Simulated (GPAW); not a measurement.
# Ta chain with a Li atom bridging one bond: current against bias, fitted and tested on a withheld row

System: Ta chain with a Li atom bridging one bond, 14 Ta and 1 Li in the cell. Cell as run: a = 9.000, b = 9.000, c = 33.800 Å, angles 90.0, 90.0, 90.0°, 15 atoms. From the study “A Ta chain with a Li atom bridging one bond: transmission at several levels”.

Method: GPAW LCAO, PAW setups; Landauer transmission from Green's functions with principal layers (ASE), zero bias; GPAW LCAO, PAW setups; Landauer transmission from Green's functions with principal layers (ASE), zero bias (GPAW 26.7.0). Settings shared by all rows: DZP basis, PBE, grid spacing 0.2 Å, smearing width 0.1 eV, energies (-2, 2, 0.05) eV, broadening 0.0001 eV, 1×1×3 SCF mesh, 10 k-points along the leads, period 12 Å, temperature 300 K. The geometry was built from estimated bond lengths and not relaxed, so the numbers describe this model structure. The run had no spin polarisation, so a magnetic state, which chains and small molecules with open shells often have, wasn't tested. Spin-orbit coupling is left out, which matters for the heavy atoms here. The currents use the zero-bias T(E) throughout, which holds only while the bias is small against the distance to the nearest feature.

Current through one cell, from the zero-bias transmission. not self-consistent under bias; the bias window is split evenly.

Computed values, one withheld:

| bias (V) | current (μA) |
| --- | --- |
| 0.1 | 42.3 |
| 0.2 | 84.5 |
| 0.5 | 204.2 |
| 1 | ? |
| 1.5 | 546.1 |
| 2 | 698.3 |

Q: Fit the rows given and predict the current at bias = 1 V.

**Law.** With a transmission fixed at zero bias and a window split evenly, the current is odd in the bias: the first term is the conductance and the next ones follow the change of the transmission across the window. In symbols, I = c1 V + c3 V³ + c5 V⁵, with current in μA.

**Fit.** Least squares on 5 rows gives c1 = 417.688, c3 = -32.477 and c5 = 3.836.

| bias (V) | computed | fit | computed − fit |
| --- | --- | --- | --- |
| 0.1 | 42.3 | 41.74 | 0.56 |
| 0.2 | 84.5 | 83.28 | 1.22 |
| 0.5 | 204.2 | 204.90 | -0.70 |
| 1.5 | 546.1 | 546.05 | 0.05 |
| 2 | 698.3 | 698.31 | -0.01 |

In this fit the linear term is a conductance of 5.39 G₀ (G₀ = 77.48 μS).

**Prediction.** At bias = 1 V the law predicts 389.05 μA. The computed value is 378.9 μA, 10.15 below the prediction (2.6 % of it). The row lies between fitted rows, so this is an interpolation. The miss is 15 times the rms residual of the fit, 0.68.

So the prediction fails: the law follows the fitted rows but not this one.

Measured cost: 3.4 min on 1 thread of Arm Neoverse V1, shared host (GPAW, transmission, PBE, LCAO, LiTa14, 15 atoms, k-mesh 1×1×3, basis dzp, transverse mesh 1×1).

[Hosts, paths, dates, database ids (printed as entryN), source tags and the programs' standing remarks are cut or masked in the printed files.]
